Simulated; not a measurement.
# Electroresistance of Zr/AlN/NbC, part 5 of 6

Aim: does the conductance of Zr/AlN/NbC change when the barrier's polarity is reversed? The lower electrode is Zr hcp(0001), the upper one NbC rock salt(111); the barrier is AlN wurtzite(0001) (whole bilayers). In the first transport cell, after relaxation, the nearest pair of electrode and barrier is Zr–N at 2.50 Å, at a slant, at the lower face and C–N at 2.42 Å, along the normal, at the upper one. All share a net of side 3.13 Å, which strains the lower electrode by -3.1 %, the upper one by -1.6 % and the barrier by +0.0 %, against typed lattice constants near PBE's. The first steps treat the bulk electrodes alone.

PBE DFT, plane waves, PAW files (the session's first sound run).

So far, transmission at the Fermi level (a spin, zone mean): step 5 (transmission over a wide range of energy, polarity N face on the lower …) 3.2e-4; step 6 (conductance, polarity N face on the lower electrode, gap between the electrodes …) 4.2e-4. Also channels of the lower lead: step 5 0.660; step 6 0.726.

### Step 8. Transmission over a wide range of energy, polarity Al face on the lower electrode, gap between the electrodes 12.87 Å

This step: PBE DFT, plane waves, PAW files; ballistic transmission by layer matching between semi-infinite leads.

System of this step: Zr/AlN/NbC. The cell holds 34 atoms: 11 Zr, 4 Al, 4 N, 8 C and 7 Nb. Cell: a = 3.130 Å, b = 3.130 Å, c = 71.481 Å, α = 90.0°, β = 90.0°, γ = 120.0°. Regions: left electrode, 11 atoms (11 Zr); barrier, 8 atoms (4 Al and 4 N); right electrode, 15 atoms (8 C and 7 Nb). Vacuum lies along c.

A wide window again for the changed junction, to set beside the first polarity.

The input, input.yaml:

```yaml
crystal:
  lattice:
    - [3.13, 0.0, 0.0]
    - [-1.565, 2.7106595138, 0.0]
    - [0.0, 0.0, 71.4809141406]
  atoms:
    - { symbol: Zr, position: [0.0, 0.0, 0.0979282384] }
    - { symbol: Zr, position: [0.33333333, 0.66666667, 0.1352140085] }
    - { symbol: Zr, position: [0.0, 0.0, 0.1724997787] }
    - { symbol: Zr, position: [0.33333333, 0.66666667, 0.2097855488] }
    - { symbol: Zr, position: [0.0, 0.0, 0.247071319] }
    - { symbol: Zr, position: [0.33333333, 0.66666667, 0.2843570892] }
    - { symbol: Zr, position: [0.0, 0.0, 0.3216428593] }
    - { symbol: Zr, position: [0.33333333, 0.66666667, 0.3589286295] }
    - { symbol: Zr, position: [0.0, 0.0, 0.3962143996] }
    - { symbol: Zr, position: [0.33333333, 0.66666667, 0.4335001698] }
    - { symbol: Zr, position: [0.0, 0.0, 0.4698503262] }
    - { symbol: Al, position: [0.33333333, 0.66666667, 0.5087720905] }
    - { symbol: "N", position: [0.66666667, 0.33333333, 0.5166713399] }
    - { symbol: Al, position: [0.66666667, 0.33333333, 0.5442966821] }
    - { symbol: "N", position: [0.33333333, 0.66666667, 0.5513475286] }
    - { symbol: Al, position: [0.33333333, 0.66666667, 0.5790764956] }
    - { symbol: "N", position: [0.66666667, 0.33333333, 0.5852766328] }
    - { symbol: Al, position: [0.66666667, 0.33333333, 0.6138647021] }
    - { symbol: "N", position: [0.33333333, 0.66666667, 0.61669046] }
    - { symbol: C, position: [0.66666667, 0.33333333, 0.6499496381] }
    - { symbol: Nb, position: [0.0, 0.0, 0.6643941814] }
    - { symbol: C, position: [0.33333333, 0.66666667, 0.6826770722] }
    - { symbol: Nb, position: [0.66666667, 0.33333333, 0.700959963] }
    - { symbol: C, position: [0.0, 0.0, 0.7192428537] }
    - { symbol: Nb, position: [0.33333333, 0.66666667, 0.7375257445] }
    - { symbol: C, position: [0.66666667, 0.33333333, 0.7558086353] }
    - { symbol: Nb, position: [0.0, 0.0, 0.7740915261] }
    - { symbol: C, position: [0.33333333, 0.66666667, 0.7923744169] }
    - { symbol: Nb, position: [0.66666667, 0.33333333, 0.8106573077] }
    - { symbol: C, position: [0.0, 0.0, 0.8289401985] }
    - { symbol: Nb, position: [0.33333333, 0.66666667, 0.8472230893] }
    - { symbol: C, position: [0.66666667, 0.33333333, 0.86550598] }
    - { symbol: Nb, position: [0.0, 0.0, 0.8837888708] }
    - { symbol: C, position: [0.33333333, 0.66666667, 0.9020717616] }
kpoints:
  mp_grid: { grid: [12, 12, 1] }
scf:
  occupations: { method: fermi_dirac, width: 0.1 }
  max_iter: 150
hamiltonian:
  xc: pbe
output:
  transmission:
    kmesh: [12, 12]
    e_range: [-2, 3]
    de: 0.1
    leads: [[4, 6], [26, 28]]
  dos: { projected: true, e_range: [-6, 5], de: 0.05 }
  write_potential: true
  write_density: true
  volumetric_format: npy
```

Started as:

```
$ dft run input.yaml --threads 4 --pin off --max-ram 12288MiB --backend cpu --events-out ev --progress --plain --runs-dir out
```

Numbers of over 12 decimals in the logs are rounded to 6 here.

Output:

```text
[...]
Crystal: 34 atoms, lattice volume = 606.470 Å³
Basis set: ecut = 420 eV, 11759 PW (Γ)
Bands: 178, of which v1, the nominal top of the filled ones, is band 144 counted from 1 (143 counted from 0)
Symmetry: 6 space group operations
[...]
k-points: 19 of 144 (time reversal used)
[...]
SCF iter   1: F=—  HF=-83592.610813 eV  |F-HF|=—  |Δ(HF+E_count)|=         —  Δρ=2.45e-2  dr2=1.32e3  ethr=1.77e-3  ⟨swp⟩=8.6  Hψ=16099  notcnv=0
[...]
SCF iter  13: F=-83590.199265 eV  HF=-83590.199265 eV  |F-HF|=5.22e-8  |Δ(HF+E_count)|=   2.40e-8  Δρ=9.79e-7  dr2=5.72e-8  ethr=3.48e-11  ⟨swp⟩=6.6  Hψ=12006  notcnv=0
SCF 1 converged in 13 iterations: F = -83590.199265 eV  dr2 = 5.72e-8
[...]
transmission: 143 of 1425 steps passed
transmission: 285 of 1425 steps passed
[...]
transmission: 1425 of 1425 steps passed
[...]
SCF converged after 13 iterations
Free energy (F): -83590.199265 eV
[...]
Internal energy: -83589.422838 eV  (E = F + TS)
E sigma→0 (E₀):  -83589.811051 eV
Entropy (-TS):   -0.776427 eV (-22.836 meV/atom)
Fermi energy:    10.936667 eV
[...]
--- Band table (eV; the first three rows and the last of 19) ---
  k-point 0: bands = [... 140 lower, 11.0755, 11.1983, 11.2779, 11.3087, 11.3087, 11.3419, 11.3789, 11.4290, ... 30 higher]
  k-point 1: bands = [... 140 lower, 11.2035, 11.2459, 11.2632, 11.2990, 11.3180, 11.3508, 11.4125, 11.5169, ... 30 higher]
  k-point 2: bands = [... 140 lower, 10.8899, 10.9108, 10.9506, 11.0347, 11.0720, 11.0967, 11.1776, 11.2039, ... 30 higher]
  k-point 18: bands = [... 140 lower, 10.5233, 10.6890, 11.0113, 11.0197, 11.0287, 11.0472, 11.0619, 11.0863, ... 30 higher]
--- Transmission ---
  basis      : 73 plane waves across, 75 finite elements along
  points     : 19, standing for a mesh of 12 x 12
[...]
channels       : 6.597222e-1 a spin
[...]
slowest decay  : 0.0244 /Å at (0.4167, 0.0833)
[...]
channels       : 1.250000e0 a spin
[...]
slowest decay  : 0.3510 /Å at (0.3333, 0.3333)
  junction   : crystal 0 to crystal 1, 19.69 to 55.21 Å
    transmission   : 4.463723e-2 a spin
[...]
```

The job ended after 4.1 min (4 threads of Arm Neoverse V1, shared host; peak memory 3.7 GiB; 15 min of CPU time).

Numbers from this step:

```
free energy                                         : -83590.1993 eV
Fermi energy                                        : 10.94 eV
transmission at the Fermi level (a spin, zone mean) : 0.04464
channels of the lower lead                          : 0.6597
channels of the upper lead                          : 1.25
potential step in the lower lead                    : 61.4 meV
potential step in the upper lead                    : 15.3 meV
```

One spin. Table of transmission, zone mean by energy, zero at the Fermi level:

| energy (eV) | transmission, zone mean |
| --- | --- |
| -2.00 | 0.0257 |
| -1.80 | 1.7e-30 |
| -1.50 | 0.00843 |
| -1.40 | 0.0296 |
| -1.30 | 0.0135 |
| -1.10 | 0.0635 |
| -1.00 | 0.0571 |
| -0.80 | 0.0139 |
| -0.60 | 0.0129 |
| -0.40 | 0.0406 |
| -0.30 | 0.0188 |
| -0.10 | 0.0325 |
| 0.00 | 0.0446 |
| 0.10 | 0.107 |
| 0.40 | 0.00312 |
| 0.60 | 0.00603 |
| 0.90 | 0.00181 |
| 1.10 | 6.9e-4 |
| 1.30 | 2.6e-4 |
| 1.60 | 4.5e-4 |
| 1.80 | 3.1e-4 |
| 2.00 | 2.5e-4 |
| 2.30 | 4.9e-4 |
| 2.50 | 2.3e-4 |
| 2.80 | 8.7e-5 |
| 3.00 | 6.0e-5 |

One spin. Open channels, zone mean against energy, zero at the Fermi level:

| energy (eV) | lower lead | upper lead |
| --- | --- | --- |
| -2.00 | 0.868 | 0.458 |
| -1.90 | 0.826 | 0.333 |
| -1.70 | 0.493 | 0.333 |
| -1.60 | 0.535 | 0.458 |
| -1.50 | 0.618 | 0.535 |
| -1.30 | 0.979 | 0.514 |
| -1.20 | 0.896 | 0.646 |
| -1.10 | 0.938 | 0.604 |
| -0.90 | 1.10 | 0.938 |
| -0.80 | 1.35 | 0.938 |
| -0.60 | 1.27 | 0.965 |
| -0.50 | 0.854 | 1.01 |
| -0.40 | 0.771 | 0.965 |
| -0.20 | 0.535 | 1.21 |
| -0.10 | 0.618 | 1.25 |
| 0.00 | 0.660 | 1.25 |
| 0.20 | 1.31 | 1.33 |
| 0.30 | 1.31 | 1.29 |
| 0.40 | 1.26 | 1.39 |
| 0.60 | 1.15 | 1.39 |
| 0.70 | 1.19 | 1.47 |
| 0.80 | 1.28 | 1.60 |
| 1.00 | 0.924 | 1.81 |
| 1.10 | 0.847 | 1.76 |
| 1.20 | 1.01 | 1.81 |
| 1.40 | 0.910 | 1.51 |
| 1.50 | 0.951 | 1.51 |
| 1.60 | 1.37 | 1.81 |
| 1.80 | 1.12 | 1.93 |
| 1.90 | 1.20 | 2.18 |
| 2.10 | 1.12 | 2.17 |
| 2.20 | 1.03 | 2.04 |
| 2.30 | 1.12 | 1.96 |
| 2.50 | 1.24 | 1.44 |
| 2.60 | 1.28 | 1.48 |
| 2.70 | 1.28 | 1.27 |
| 2.90 | 1.09 | 1.15 |
| 3.00 | 1.09 | 1.15 |

Transmission over k1 and k2. At 0.0000 eV from the Fermi level.

Ten even steps from '0' (0.000) to '9' (0.830):
```
000000000000
000000000000
000000000000
000010100000
000009900000
000019691000
000000990000
000000101000
000000000000
000000000000
000000000000
000000000000
```
Columns: k1 (b1) from -0.5 to 0.417; rows upwards: k2 (b2) from -0.5 to 0.417.

Open channels of the lower lead over k1 and k2. At 0.0000 eV from the Fermi level.

Ten even steps from '0' (0.00) to '9' (2.00):
```
000000009999
000090000909
900000000999
009095909009
000059950000
500099999000
000005995000
090090959090
999900000000
090900009000
099990000000
500900500900
```
Columns: k1 (b1) from -0.5 to 0.417; rows upwards: k2 (b2) from -0.5 to 0.417.

Open channels of the upper lead over k1 and k2. At 0.0000 eV from the Fermi level.

Values, 12 rows by 12 columns:
```
1.00 1.00 1.00 2.00 2.00 1.00 1.00 1.00 1.00 1.00 1.00 1.00
1.00 1.00 1.00 1.00 1.00 1.00 1.00 1.00 1.00 1.00 0.00 1.00
2.00 2.00 1.00 1.00 1.00 1.00 1.00 1.00 2.00 2.00 1.00 1.00
1.00 2.00 1.00 1.00 2.00 2.00 2.00 1.00 1.00 2.00 1.00 1.00
1.00 1.00 1.00 1.00 2.00 2.00 2.00 2.00 1.00 1.00 1.00 1.00
1.00 1.00 1.00 1.00 2.00 2.00 3.00 2.00 2.00 1.00 1.00 1.00
1.00 1.00 1.00 1.00 1.00 2.00 2.00 2.00 2.00 1.00 1.00 1.00
1.00 1.00 1.00 2.00 1.00 1.00 2.00 2.00 2.00 1.00 1.00 2.00
2.00 1.00 1.00 2.00 2.00 1.00 1.00 1.00 1.00 1.00 1.00 2.00
1.00 1.00 0.00 1.00 1.00 1.00 1.00 1.00 1.00 1.00 1.00 1.00
1.00 1.00 1.00 1.00 1.00 1.00 1.00 1.00 2.00 2.00 1.00 1.00
1.00 1.00 1.00 2.00 1.00 1.00 1.00 1.00 1.00 2.00 1.00 1.00
```
Columns: k1 (b1) from -0.5 to 0.417; rows upwards: k2 (b2) from -0.5 to 0.417.

Projected DOS an atom over height of the atomic layer and energy from the Fermi level. Layers: Zr Zr Zr Zr Zr Zr Zr Zr Zr Zr Zr Al N Al N AlN AlN C Nb C Nb C Nb C Nb C Nb C Nb C Nb C; projections on atoms miss part of the total, and the computed bands can run out at the top of the range; a column is the mean of 2 neighbouring layers, the last of those left over.

Ten even steps from '0' (0.00 states/eV) to '9' (1.95 states/eV), each cell a mean:
```
6555650001234333
6777730001233322
5666620000222221
8888750000222222
8787740000111111
8666530031112224
6444440062111114
7777630032111113
7766740132111003
4555520331001115
6555521621000002
6666622520000001
5565623621100103
3444413422111114
1212113423111111
0000013214222243
0100102227655573
0000002214999971
0000001223566651
0000001201222220
0000001212222220
0000014301222210
```
Columns: height of the atomic layer (Å) from 8.33 to 63.8 (not evenly spaced); rows upwards: energy from the Fermi level (eV) from -6 to 2.05.

At the Fermi level the transmission is 0.045, as a zone mean for one spin on this coarse mesh. At the Fermi level the layers of this cell's barrier hold from 0.031 to 0.71 states an eV and atom. In the worse lead the potential repeats within 61 meV, which the program flags as too much for a lead, so G carries that doubt.

### Step 9. Conductance, polarity Al face on the lower electrode, gap between the electrodes 12.87 Å

The conductance of the changed junction, on the mesh and energies of the first conductance run.

input.yaml, as its differences from that of step 8:

```diff
@@ -49,9 +49,5 @@
   transmission:
-    kmesh: [12, 12]
-    e_range: [-2, 3]
-    de: 0.1
+    kmesh: [30, 30]
+    e_range: [-0.26, 0.27]
+    de: 0.0375
     leads: [[4, 6], [26, 28]]
-  dos: { projected: true, e_range: [-6, 5], de: 0.05 }
-  write_potential: true
-  write_density: true
-  volumetric_format: npy
```

Output:

```text
[...]
Crystal: 34 atoms, lattice volume = 606.470 Å³
Basis set: ecut = 420 eV, 11759 PW (Γ)
Bands: 178, of which v1, the nominal top of the filled ones, is band 144 counted from 1 (143 counted from 0)
Symmetry: 6 space group operations
[...]
k-points: 19 of 144 (time reversal used)
[...]
SCF iter   1: F=—  HF=-83592.610813 eV  |F-HF|=—  |Δ(HF+E_count)|=         —  Δρ=2.45e-2  dr2=1.32e3  ethr=1.77e-3  ⟨swp⟩=8.6  Hψ=16099  notcnv=0
[...]
SCF iter  13: F=-83590.199265 eV  HF=-83590.199265 eV  |F-HF|=5.22e-8  |Δ(HF+E_count)|=   2.40e-8  Δρ=9.79e-7  dr2=5.72e-8  ethr=3.48e-11  ⟨swp⟩=6.6  Hψ=12006  notcnv=0
SCF 1 converged in 13 iterations: F = -83590.199265 eV  dr2 = 5.72e-8
[...]
transmission: 625 of 6188 steps passed
transmission: 1238 of 6188 steps passed
[...]
transmission: 6188 of 6188 steps passed
SCF converged after 13 iterations
Free energy (F): -83590.199265 eV
[...]
Internal energy: -83589.422838 eV  (E = F + TS)
E sigma→0 (E₀):  -83589.811051 eV
Entropy (-TS):   -0.776427 eV (-22.836 meV/atom)
Fermi energy:    10.936667 eV
[...]
--- Band table (eV; the first three rows and the last of 19) ---
  k-point 0: bands = [... 140 lower, 11.0755, 11.1983, 11.2779, 11.3087, 11.3087, 11.3419, 11.3789, 11.4290, ... 30 higher]
  k-point 1: bands = [... 140 lower, 11.2035, 11.2459, 11.2632, 11.2990, 11.3180, 11.3508, 11.4125, 11.5169, ... 30 higher]
  k-point 2: bands = [... 140 lower, 10.8899, 10.9108, 10.9506, 11.0347, 11.0720, 11.0967, 11.1776, 11.2039, ... 30 higher]
  k-point 18: bands = [... 140 lower, 10.5233, 10.6890, 11.0113, 11.0197, 11.0287, 11.0472, 11.0619, 11.0863, ... 30 higher]
--- Transmission ---
  basis      : 73 plane waves across, 68 finite elements along
  points     : 91, standing for a mesh of 30 x 30
[...]
filled         : 32.4 meV under the level at which it is neutral
    channels       : 7.388889e-1 a spin
[...]
slowest decay  : 0.0100 /Å at (0.4333, 0.0000)
[...]
filled         : 6.2 meV over the level at which it is neutral
    channels       : 1.220000e0 a spin
[...]
slowest decay  : 0.2146 /Å at (0.3333, 0.3000)
  junction   : crystal 0 to crystal 1, 19.69 to 55.21 Å
    transmission   : 4.823182e-2 a spin
[...]
resistance     : 2.0658e-2 Ω µm² beyond half of each lead's own
```

Elapsed: 6.5 min, on 4 threads; peak memory 3.2 GiB; 20 min of CPU time.

Numbers from this step:

- transmission at the Fermi level (a spin, zone mean): 0.04823
- channels of the lower lead: 0.7389
- channels of the upper lead: 1.22
- ballistic conductance of the lower lead: 6.95e14 S/m²
- junction conductance: 4.58e13 S/m²
- error estimates by source, in the log's order: 1, 1.7, 9.9, 100.3, 16.9 %
- resistance-area product beyond the leads: 0.02066 Ω um²

One spin. The transmission, zone mean by energy, zero at the Fermi level:

| energy (eV) | transmission, zone mean |
| --- | --- |
| -0.260 | 0.0241 |
| -0.223 | 0.0268 |
| -0.185 | 0.0264 |
| -0.147 | 0.0321 |
| -0.110 | 0.0335 |
| -0.072 | 0.0368 |
| -0.035 | 0.0420 |
| 0.003 | 0.0482 |
| 0.040 | 0.0580 |
| 0.077 | 0.0799 |
| 0.115 | 0.113 |
| 0.152 | 0.0485 |
| 0.190 | 0.0192 |
| 0.228 | 0.0120 |
| 0.265 | 0.00994 |

One spin. Table of open channels, zone mean by energy, zero at the Fermi level:

| energy (eV) | lower lead | upper lead |
| --- | --- | --- |
| -0.260 | 0.63 | 1.11 |
| -0.223 | 0.617 | 1.11 |
| -0.185 | 0.626 | 1.13 |
| -0.147 | 0.672 | 1.14 |
| -0.110 | 0.659 | 1.14 |
| -0.072 | 0.586 | 1.15 |
| -0.035 | 0.666 | 1.23 |
| 0.003 | 0.739 | 1.22 |
| 0.040 | 0.852 | 1.23 |
| 0.077 | 1.06 | 1.24 |
| 0.115 | 1.18 | 1.25 |
| 0.152 | 1.21 | 1.27 |
| 0.190 | 1.22 | 1.27 |
| 0.228 | 1.22 | 1.29 |
| 0.265 | 1.28 | 1.29 |

(Continued in part 6 of 6.)

[Logs are printed without paths, hosts, clocks, repeated set-up lines and the standing remarks that a program may print on its own settings, such as how far it seeks lower states.]

[Hosts, paths, dates, database ids (printed as entryN), source tags and the programs' standing remarks are cut or masked in the printed files.]
